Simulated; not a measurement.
Entries from a set of simulations; values are calculated unless marked as measured.

**Lattice dynamics of Ag3TeF (built on the sites of a database entry of Ag3SI)**

Symmetry: Pm-3m, No. 221, cubic system. The conventional cell has a = 5.275 Å, b = 5.275 Å, c = 5.275 Å, α = 90.00°, β = 90.00°, γ = 90.00°. Ag has 2 Te at 2.64 Å nearest. Te has 6 Ag at 2.64 Å nearest. Nearest to F lie 12 Ag at 3.73 Å. Farther neighbours and most contacts between anions are not listed.

| Property | Result |
| --- | --- |
| method | DFT PBE, scalar-relativistic, plane waves, norm-conserving pseudopotentials |
| program | unnamed code |
| settings of one run | cutoff 1320 eV, 6×6×6 k-mesh, fixed occupations |
| cost | 1 run, 5.3 min in all on 8 threads of Intel Xeon 6975P-C (Granite Rapids), shared host (the runs of this entry) |
| notes | The structure was built from a prototype and need not be the compound’s stable phase. The program’s warnings: field response mesh resolution. With the field response the log warns that the k mesh is coarse for the force constants too, so the frequencies may not be converged. Spin-orbit coupling is left out, which can matter for the heavy elements here. The starting cell was built on a prototype and not taken from a measurement, so the phase need not exist. With the macroscopic field of the longitudinal modes the top of the zone-centre spectrum lies at 219 cm⁻¹, against 218 cm⁻¹ without it. These are harmonic frequencies at zero temperature: anharmonic shifts, linewidths and thermal expansion are left out. |
| space group (within 0.01 Å) | Pm-3m |
| volume per atom | 29.4 Å³ |
| gap on the k-mesh | 1.21 eV |
| highest optical mode at the zone centre (no LO-TO term) | 218 cm⁻¹ |
| top of the zone-centre spectrum with the field | 219 cm⁻¹ |
| lowest optical zone-centre mode | -117 cm⁻¹ |
| mean high-frequency dielectric constant | 5.59 |
| largest Born charge (third of the trace) | -1.71 e |
| imaginary modes at Γ (the only wavevector solved) | yes |

A zone-centre mode is imaginary (116.6i cm⁻¹), so this structure is not a minimum of the energy. Without the field, the optical modes at Γ span -117 to 218 cm⁻¹ (negative means imaginary).

[Hosts, paths, dates, database ids (printed as entryN), source tags and the programs' standing remarks are cut or masked in the printed files.]
